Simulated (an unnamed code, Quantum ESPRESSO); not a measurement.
# LiY (Pm-3m): what goes wrong in a phonon run

Aim: a sound run on LiY (Pm-3m), then inputs with one fault each.

Calculated with Quantum ESPRESSO 7.5; DFT PBEsol, scalar-relativistic, plane waves, GBRV ultrasoft pseudopotentials.

The structure was built from a prototype and need not be the compound's stable phase.

## (1) The starting structure

The structure is cubic, space group Pm-3m (No. 221). Conventional cell: a = 3.680 Å, b = 3.680 Å, c = 3.680 Å, α = 90.00°, β = 90.00°, γ = 90.00°. Y has 8 Li at 3.19 Å nearest. Nearest to Li lie 8 Y at 3.19 Å. Farther neighbours are not listed.

## (2) Ground state

The response is built on this ground state, so it is converged far tighter than an energy would need. Occupations are smeared.

The input, scf.in:

```
&CONTROL
  calculation = 'scf'
  prefix      = 'x'
  outdir      = './tmp'
  pseudo_dir  = './pseudo'
  tprnfor     = .true.
  tstress     = .true.
/
&SYSTEM
  ibrav       = 1
  celldm(1)   = 6.95406084
  nat         = 2
  ntyp        = 2
  ecutwfc     = 45.0
  ecutrho     = 270.0
  occupations = 'smearing'
  smearing    = 'mv'
  degauss     = 0.02
/
&ELECTRONS
  conv_thr         = 1.0d-12
  mixing_beta      = 0.7
  electron_maxstep = 100
/
ATOMIC_SPECIES
 Y      88.9058  Y.upf
 Li      6.9400  Li.upf
ATOMIC_POSITIONS crystal
 Y      0.500000000   0.500000000   0.500000000
 Li     0.000000000   0.000000000   0.000000000
K_POINTS automatic
 10 10 10 0 0 0
```

Command:

```bash
> OMP_NUM_THREADS=1 mpirun -n 4 pw.x -nk 4 -in scf.in > scf.out
```

Log:

```text
[banners, grids, parts of the stress and lines that vanish by symmetry left out]
Program PWSCF v.7.5
     bravais-lattice index     =            1
     lattice parameter (alat)  =       6.9541  a.u.
[...]
kinetic-energy cutoff     =      45.0000  Ry
     charge density cutoff     =     270.0000  Ry
     scf convergence threshold =      1.0E-12
[...]
Exchange-correlation= SLA  PW   PSX  PSC
                           (   1   4  10   8   0   0   0)
[...]
48 Sym. Ops., with inversion, found
[...]
number of k points=    56  Marzari-Vanderbilt smearing, width (Ry)=  0.0200
[...]
End of self-consistent calculation
[...]
the Fermi energy is     6.6619 ev
!    total energy              =    -107.00421931 Ry
[...]
convergence has been achieved in  10 iterations
[...]
atom    1 type  1   force =     0.00000000    0.00000000    0.00000000
     atom    2 type  2   force =     0.00000000    0.00000000    0.00000000
     Total force =     0.000000     Total SCF correction =     0.000000
[...]
total   stress  (Ry/bohr**3)                   (kbar)     P=        0.30
[...]
XML data file, charge density, pseudopotentials, collected wavefunctions

   JOB DONE.
```

Wall time 5.3 s (4 MPI ranks of Arm Neoverse V2, shared host).

Read from the output:

* volume per atom: 24.92 Å³
* pressure: 0.03 GPa
* gap on the k-mesh: 0 eV

The cell stands at 0.03 GPa, close enough for phonons.

## (3) Linear response at Γ

At q = 0 one unit cell holds all displacements; symmetry groups them into irreducible representations that are solved one by one. With smeared occupations no response to a homogeneous field can be asked.

The input, ph.in:

```
phonons
&INPUTPH
  prefix       = 'x'
  outdir       = './tmp'
  fildyn       = 'g.dyn'
  tr2_ph       = 1.0d-18
  alpha_mix(1) = 0.4
  nmix_ph      = 8
/
0.000000000 0.000000000 0.000000000
```

Command:

```bash
> OMP_NUM_THREADS=1 mpirun -n 4 ph.x -nk 4 -in ph.in > ph.out
```

Log:

```text
[banners, grids, parts of the stress and lines that vanish by symmetry left out]
[banner, memory and clock lines left out]
Program PHONON v.7.5

     ./tmp/x.save/

     IMPORTANT: XC functional enforced from input :
     Exchange-correlation= PBESOL
                           (   1   4  10   8   0   0   0)
     Any further DFT definition will be discarded
     Please, verify this is what you really want

     G-vector sticks info

     Reading collected, re-writing distributed wavefunctions in ./tmp/

     Number and degeneracy of irreps per q-point
       N         xq(1)         xq(2)         xq(3)   N irreps
       1   0.000000000   0.000000000   0.000000000       2
        3   3

     Calculation of q =    0.0000000   0.0000000   0.0000000

     phonons

     bravais-lattice index     =            1
     lattice parameter (alat)  =       6.9541  a.u.
     unit-cell volume          =     336.2912 (a.u.)^3
     number of atoms/cell      =            2
     number of atomic types    =            2
     kinetic-energy cut-off    =      45.0000  Ry
     charge density cut-off    =     270.0000  Ry
     convergence threshold     =      1.0E-18
     beta                      =       0.4000
     number of iterations used =            8
     Exchange-correlation= PBESOL
                           (   1   4  10   8   0   0   0)

     celldm(1)=    6.95406  celldm(2)=    0.00000  celldm(3)=    0.00000
     celldm(4)=    0.00000  celldm(5)=    0.00000  celldm(6)=    0.00000

     crystal axes: (cart. coord. in units of alat)
               a(1) = (  1.0000  0.0000  0.0000 )
               a(2) = (  0.0000  1.0000  0.0000 )
               a(3) = (  0.0000  0.0000  1.0000 )

     reciprocal axes: (cart. coord. in units 2 pi/alat)
               b(1) = (  1.0000  0.0000  0.0000 )
               b(2) = (  0.0000  1.0000  0.0000 )
               b(3) = (  0.0000  0.0000  1.0000 )

     Atoms inside the unit cell:

     Cartesian axes

     site n.  atom      mass           positions (alat units)
        1  Y      88.9058   tau(    1) = (    0.50000    0.50000    0.50000  )
        2  Li      6.9400   tau(    2) = (    0.00000    0.00000    0.00000  )

     Computing dynamical matrix for
                    q = (   0.0000000   0.0000000   0.0000000 )

     49 Sym.Ops. (with q -> -q+G )

     G cutoff =  330.7356  (  25269 G-vectors)     FFT grid: ( 40, 40, 40)
     G cutoff =  220.4904  (  13613 G-vectors)  smooth grid: ( 30, 30, 30)

     number of k points=    56  Marzari-Vanderbilt smearing, width (Ry)=  0.0200
                       cart. coord. in units 2pi/alat
        k(    1) = (   0.0000000   0.0000000   0.0000000), wk =   0.0020000
        k(    2) = (   0.0000000   0.0000000   0.1000000), wk =   0.0120000
        k(    3) = (   0.0000000   0.0000000   0.2000000), wk =   0.0120000
        [... further k-points left out ...]

     PseudoPot. # 1 for Y  read from file:
     ./pseudo/Y.upf
     Pseudo is Ultrasoft + core correction, Zval = 11.0
     Using radial grid of  885 points,  6 beta functions with:
                l(1) =   0
                l(2) =   0
                l(3) =   1
                l(4) =   1
                l(5) =   2
                l(6) =   2
     Q(r) pseudized with  8 coefficients,  rinner =    1.200   1.200   1.200
                                                       1.200   1.200

     PseudoPot. # 2 for Li read from file:
     ./pseudo/Li.upf
     Pseudo is Ultrasoft, Zval =  3.0
     Using radial grid of  751 points,  5 beta functions with:
                l(1) =   0
                l(2) =   0
                l(3) =   0
                l(4) =   1
                l(5) =   1
     Q(r) pseudized with 10 coefficients,  rinner =    1.150   1.150   1.150

     Mode symmetry, O_h (m-3m)  point group:

     Atomic displacements:
     There are    2 irreducible representations

     Representation     1      3 modes -  To be done

     Representation     2      3 modes -  To be done

     Alpha used in Ewald sum =   2.7000

     Representation #   1 modes #   1   2   3

     Self-consistent Calculation
      thresh= 1.000E-02 alpha_mix =  0.400 |ddv_scf|^2 =  1.013E-07
      thresh= 3.182E-05 alpha_mix =  0.400 |ddv_scf|^2 =  1.772E-08
      thresh= 1.331E-05 alpha_mix =  0.400 |ddv_scf|^2 =  1.356E-09
      thresh= 3.683E-06 alpha_mix =  0.400 |ddv_scf|^2 =  3.688E-11
      thresh= 6.073E-07 alpha_mix =  0.400 |ddv_scf|^2 =  4.127E-13
      thresh= 6.424E-08 alpha_mix =  0.400 |ddv_scf|^2 =  7.700E-14
      thresh= 2.775E-08 alpha_mix =  0.400 |ddv_scf|^2 =  1.702E-16
      thresh= 1.305E-09 alpha_mix =  0.400 |ddv_scf|^2 =  2.752E-18
      thresh= 1.659E-10 alpha_mix =  0.400 |ddv_scf|^2 =  1.133E-19

     End of self-consistent calculation

     Convergence has been achieved

     Representation #   2 modes #   4   5   6

     Self-consistent Calculation
      thresh= 1.000E-02 alpha_mix =  0.400 |ddv_scf|^2 =  9.004E-07
      thresh= 9.489E-05 alpha_mix =  0.400 |ddv_scf|^2 =  5.095E-08
      thresh= 2.257E-05 alpha_mix =  0.400 |ddv_scf|^2 =  2.803E-09
      thresh= 5.294E-06 alpha_mix =  0.400 |ddv_scf|^2 =  5.892E-12
      thresh= 2.427E-07 alpha_mix =  0.400 |ddv_scf|^2 =  1.403E-12
      thresh= 1.184E-07 alpha_mix =  0.400 |ddv_scf|^2 =  5.118E-15
      thresh= 7.154E-09 alpha_mix =  0.400 |ddv_scf|^2 =  8.315E-17
      thresh= 9.118E-10 alpha_mix =  0.400 |ddv_scf|^2 =  8.801E-18
      thresh= 2.967E-10 alpha_mix =  0.400 |ddv_scf|^2 =  2.249E-19

     End of self-consistent calculation

     Convergence has been achieved

     Number of q in the star =    1
     List of q in the star:
          1   0.000000000   0.000000000   0.000000000

     Diagonalizing the dynamical matrix

     q = (    0.000000000   0.000000000   0.000000000 )

 **************************************************************************
     freq (    1) =      -0.743925 [THz] =     -24.814668 [cm-1]
     freq (    2) =      -0.743925 [THz] =     -24.814668 [cm-1]
     freq (    3) =      -0.743925 [THz] =     -24.814668 [cm-1]
     freq (    4) =       9.831576 [THz] =     327.946072 [cm-1]
     freq (    5) =       9.831576 [THz] =     327.946072 [cm-1]
     freq (    6) =       9.831576 [THz] =     327.946072 [cm-1]
 **************************************************************************

     Mode symmetry, O_h (m-3m)  point group:

     freq (   1-   3) =        -24.8  [cm-1]   --> T_1u G_15  G_4- I
     freq (   4-   6) =        327.9  [cm-1]   --> T_1u G_15  G_4- I
```

It took 59 s on 4 MPI ranks; 3.9 min of CPU time.

This step gave:

```yaml
largest_acoustic_frequency_at_the_zone_centre_before_the_sum_rule: -24.81 cm⁻¹
highest_optical_zone_centre_mode_no_lo_to_term: 327.9 cm⁻¹
lowest_optical_zone_centre_mode: 327.9 cm⁻¹
```

The acoustic modes at Γ come out as far as 24.8 cm⁻¹ from zero, where they should vanish, a sizeable error of basis and grid or of the response kernel of this functional.

## (4) Self-consistent run for the response: a ground state far from converged

scf.in: that of step 2 with these lines changed.

```diff
@@ -20,5 +20,5 @@
 &ELECTRONS
-  conv_thr         = 1.0d-12
+  conv_thr         = 0.001
   mixing_beta      = 0.7
-  electron_maxstep = 100
+  electron_maxstep = 60
 /
```

Command:

```bash
> OMP_NUM_THREADS=1 mpirun -n 4 pw.x -nk 4 -in scf.in > scf.out
```

Log:

```text
[banners, grids, parts of the stress and lines that vanish by symmetry left out]
[banner, memory and clock lines left out]
Program PWSCF v.7.5

[...]
kinetic-energy cutoff     =      45.0000  Ry
     charge density cutoff     =     270.0000  Ry
     scf convergence threshold =      1.0E-03
[...]
Exchange-correlation= SLA  PW   PSX  PSC
                           (   1   4  10   8   0   0   0)
[...]
48 Sym. Ops., with inversion, found
[...]
number of k points=    56  Marzari-Vanderbilt smearing, width (Ry)=  0.0200
[...]
End of self-consistent calculation
[...]
the Fermi energy is     6.6696 ev
!    total energy              =    -107.00404955 Ry
[...]
convergence has been achieved in   3 iterations
[...]
atom    1 type  1   force =     0.00000000    0.00000000    0.00000000
     atom    2 type  2   force =     0.00000000    0.00000000    0.00000000
     Total force =     0.000000     Total SCF correction =     0.000000
[...]
total   stress  (Ry/bohr**3)                   (kbar)     P=       -8.43
[...]
XML data file, charge density, pseudopotentials, collected wavefunctions
```

Wall time 2.4 s (4 MPI ranks); 9.2 s of CPU time.

The program raised no error, yet the settings are not those of a careful run.

The fault: a ground state far from converged; the pressure is -0.843 GPa against 0.03 GPa in the sound run.

Errors of the wavefunctions pass into the response; the ground state has to be converged as tightly as in the sound run.

## (5) Linear response at Γ: a ground state far from converged

The response is run on the faulty ground state of the step before.

It starts from a fresh copy of the ground state of step 4.

The input, ph.in:

```
phonons
&INPUTPH
  prefix       = 'x'
  outdir       = './tmp'
  fildyn       = 'b.dyn'
  tr2_ph       = 1.0d-18
  alpha_mix(1) = 0.4
  nmix_ph      = 8
  niter_ph     = 50
/
0.000000000 0.000000000 0.000000000
```

Command:

```bash
> OMP_NUM_THREADS=1 mpirun -n 4 ph.x -nk 4 -in ph.in > ph.out
```

Log:

```text
[banners, grids, parts of the stress and lines that vanish by symmetry left out]
[banner, memory and clock lines left out]
Program PHONON v.7.5

     ./tmp/x.save/

     IMPORTANT: XC functional enforced from input :
     Exchange-correlation= PBESOL
                           (   1   4  10   8   0   0   0)
     Any further DFT definition will be discarded
     Please, verify this is what you really want

     G-vector sticks info

     Reading collected, re-writing distributed wavefunctions in ./tmp/

     Number and degeneracy of irreps per q-point
       N         xq(1)         xq(2)         xq(3)   N irreps
       1   0.000000000   0.000000000   0.000000000       2
        3   3

     Calculation of q =    0.0000000   0.0000000   0.0000000

     phonons

     bravais-lattice index     =            1
     lattice parameter (alat)  =       6.9541  a.u.
     unit-cell volume          =     336.2912 (a.u.)^3
     number of atoms/cell      =            2
     number of atomic types    =            2
     kinetic-energy cut-off    =      45.0000  Ry
     charge density cut-off    =     270.0000  Ry
     convergence threshold     =      1.0E-18
     beta                      =       0.4000
     number of iterations used =            8
     Exchange-correlation= PBESOL
                           (   1   4  10   8   0   0   0)

     celldm(1)=    6.95406  celldm(2)=    0.00000  celldm(3)=    0.00000
     celldm(4)=    0.00000  celldm(5)=    0.00000  celldm(6)=    0.00000

     crystal axes: (cart. coord. in units of alat)
               a(1) = (  1.0000  0.0000  0.0000 )
               a(2) = (  0.0000  1.0000  0.0000 )
               a(3) = (  0.0000  0.0000  1.0000 )

     reciprocal axes: (cart. coord. in units 2 pi/alat)
               b(1) = (  1.0000  0.0000  0.0000 )
               b(2) = (  0.0000  1.0000  0.0000 )
               b(3) = (  0.0000  0.0000  1.0000 )

     Atoms inside the unit cell:

     Cartesian axes

     site n.  atom      mass           positions (alat units)
        1  Y      88.9058   tau(    1) = (    0.50000    0.50000    0.50000  )
        2  Li      6.9400   tau(    2) = (    0.00000    0.00000    0.00000  )

     Computing dynamical matrix for
                    q = (   0.0000000   0.0000000   0.0000000 )

     49 Sym.Ops. (with q -> -q+G )

     G cutoff =  330.7356  (  25269 G-vectors)     FFT grid: ( 40, 40, 40)
     G cutoff =  220.4904  (  13613 G-vectors)  smooth grid: ( 30, 30, 30)

     number of k points=    56  Marzari-Vanderbilt smearing, width (Ry)=  0.0200
                       cart. coord. in units 2pi/alat
        k(    1) = (   0.0000000   0.0000000   0.0000000), wk =   0.0020000
        k(    2) = (   0.0000000   0.0000000   0.1000000), wk =   0.0120000
        k(    3) = (   0.0000000   0.0000000   0.2000000), wk =   0.0120000
        [... further k-points left out ...]

     PseudoPot. # 1 for Y  read from file:
     ./pseudo/Y.upf
     Pseudo is Ultrasoft + core correction, Zval = 11.0
     Using radial grid of  885 points,  6 beta functions with:
                l(1) =   0
                l(2) =   0
                l(3) =   1
                l(4) =   1
                l(5) =   2
                l(6) =   2
     Q(r) pseudized with  8 coefficients,  rinner =    1.200   1.200   1.200
                                                       1.200   1.200

     PseudoPot. # 2 for Li read from file:
     ./pseudo/Li.upf
     Pseudo is Ultrasoft, Zval =  3.0
     Using radial grid of  751 points,  5 beta functions with:
                l(1) =   0
                l(2) =   0
                l(3) =   0
                l(4) =   1
                l(5) =   1
     Q(r) pseudized with 10 coefficients,  rinner =    1.150   1.150   1.150

     Mode symmetry, O_h (m-3m)  point group:

     Atomic displacements:
     There are    2 irreducible representations

     Representation     1      3 modes -  To be done

     Representation     2      3 modes -  To be done

     Alpha used in Ewald sum =   2.7000

     Representation #   1 modes #   1   2   3

     Self-consistent Calculation
      thresh= 1.000E-02 alpha_mix =  0.400 |ddv_scf|^2 =  1.015E-07
      thresh= 3.185E-05 alpha_mix =  0.400 |ddv_scf|^2 =  1.775E-08
      thresh= 1.332E-05 alpha_mix =  0.400 |ddv_scf|^2 =  1.357E-09
      thresh= 3.683E-06 alpha_mix =  0.400 |ddv_scf|^2 =  3.667E-11
      thresh= 6.055E-07 alpha_mix =  0.400 |ddv_scf|^2 =  4.056E-13
      thresh= 6.369E-08 alpha_mix =  0.400 |ddv_scf|^2 =  7.657E-14
      thresh= 2.767E-08 alpha_mix =  0.400 |ddv_scf|^2 =  1.708E-16
      thresh= 1.307E-09 alpha_mix =  0.400 |ddv_scf|^2 =  2.668E-18
      thresh= 1.633E-10 alpha_mix =  0.400 |ddv_scf|^2 =  1.122E-19

     End of self-consistent calculation

     Convergence has been achieved

     Representation #   2 modes #   4   5   6

     Self-consistent Calculation
      thresh= 1.000E-02 alpha_mix =  0.400 |ddv_scf|^2 =  9.004E-07
      thresh= 9.489E-05 alpha_mix =  0.400 |ddv_scf|^2 =  5.089E-08
      thresh= 2.256E-05 alpha_mix =  0.400 |ddv_scf|^2 =  2.805E-09
      thresh= 5.296E-06 alpha_mix =  0.400 |ddv_scf|^2 =  5.895E-12
      thresh= 2.428E-07 alpha_mix =  0.400 |ddv_scf|^2 =  1.401E-12
      thresh= 1.184E-07 alpha_mix =  0.400 |ddv_scf|^2 =  5.112E-15
      thresh= 7.150E-09 alpha_mix =  0.400 |ddv_scf|^2 =  8.234E-17
      thresh= 9.074E-10 alpha_mix =  0.400 |ddv_scf|^2 =  8.679E-18
      thresh= 2.946E-10 alpha_mix =  0.400 |ddv_scf|^2 =  2.255E-19

     End of self-consistent calculation

     Convergence has been achieved

     Number of q in the star =    1
     List of q in the star:
          1   0.000000000   0.000000000   0.000000000

     Diagonalizing the dynamical matrix

     q = (    0.000000000   0.000000000   0.000000000 )

 **************************************************************************
     freq (    1) =     -12.679912 [THz] =    -422.956322 [cm-1]
     freq (    2) =     -12.679912 [THz] =    -422.956322 [cm-1]
     freq (    3) =     -12.679912 [THz] =    -422.956322 [cm-1]
     freq (    4) =       3.539176 [THz] =     118.054217 [cm-1]
     freq (    5) =       3.539176 [THz] =     118.054217 [cm-1]
     freq (    6) =       3.539176 [THz] =     118.054217 [cm-1]
 **************************************************************************

     Mode symmetry, O_h (m-3m)  point group:

     freq (   1-   3) =       -423.0  [cm-1]   --> T_1u G_15  G_4- I
     freq (   4-   6) =        118.1  [cm-1]   --> T_1u G_15  G_4- I
```

Wall time 61 s (4 MPI ranks).

The run ended normally, but on settings that are not sound.

The fault: a ground state far from converged; the modes run from -423 to 118 cm⁻¹, where the sound run has -25 to 328 cm⁻¹.

Errors of the wavefunctions pass into the response; the ground state has to be converged as tightly as in the sound run.

## (6) Ground state: a potential file that isn't there

A fault is put into the input on purpose.

scf.in: that of step 4 with these lines changed.

```diff
@@ -20,3 +20,3 @@
 &ELECTRONS
-  conv_thr         = 0.001
+  conv_thr         = 1.0d-10
   mixing_beta      = 0.7
@@ -25,3 +25,3 @@
 ATOMIC_SPECIES
- Y      88.9058  Y.upf
+ Y      88.9058  Y.UPF
  Li      6.9400  Li.upf
```

Command:

```bash
> OMP_NUM_THREADS=1 mpirun -n 4 pw.x -nk 4 -in scf.in > scf.out
```

Log:

```text
[banner, memory and clock lines left out]
Program PWSCF v.7.5

 %%%%%%%%%%%%%%%%%%%%%%%%%%%%%%%%%%%%%%%%%%%%%%%%%%%%%%%%%%%%%%%%%%%%%%%%%%%%%%
     Error in routine readpp (1):
     file ./pseudo/Y.UPF not found
 %%%%%%%%%%%%%%%%%%%%%%%%%%%%%%%%%%%%%%%%%%%%%%%%%%%%%%%%%%%%%%%%%%%%%%%%%%%%%%

     stopping ...
[abort message of the MPI launcher left out]
[abort message of the MPI launcher left out]
```

Elapsed: 0.5 s, on 4 MPI ranks.

The program refused the input: “Error in routine readpp (1): file ./pseudo/Y.UPF not found”.

The fault: a potential file that isn't there.

File names are case-sensitive and are looked up in pseudo_dir.

## (7) What came out

| Item | Value |
| --- | --- |
| A ground state far from converged (pw.x) | ran to the end; the pressure is -0.843 GPa against 0.03 GPa in the sound run |
| A ground state far from converged (ph.x) | ran to the end; the modes run from -423 to 118 cm⁻¹, where the sound run has -25 to 328 cm⁻¹ |
| A potential file that isn't there (pw.x) | refused: Error in routine readpp (1): file ./pseudo/Y.UPF not found |

In words: An error message ends the chain for a potential file that isn't there. It runs on without an error for a ground state far from converged; there the results, not the exit status, have to be read.

[Host names and launcher messages were left out of these logs when they were recorded.]

[Logs are printed without paths, hosts, clocks, repeated set-up lines and the standing remarks that a program may print on its own settings, such as how far it seeks lower states.]

[Hosts, paths, dates, database ids (printed as entryN), source tags and the programs' standing remarks are cut or masked in the printed files.]
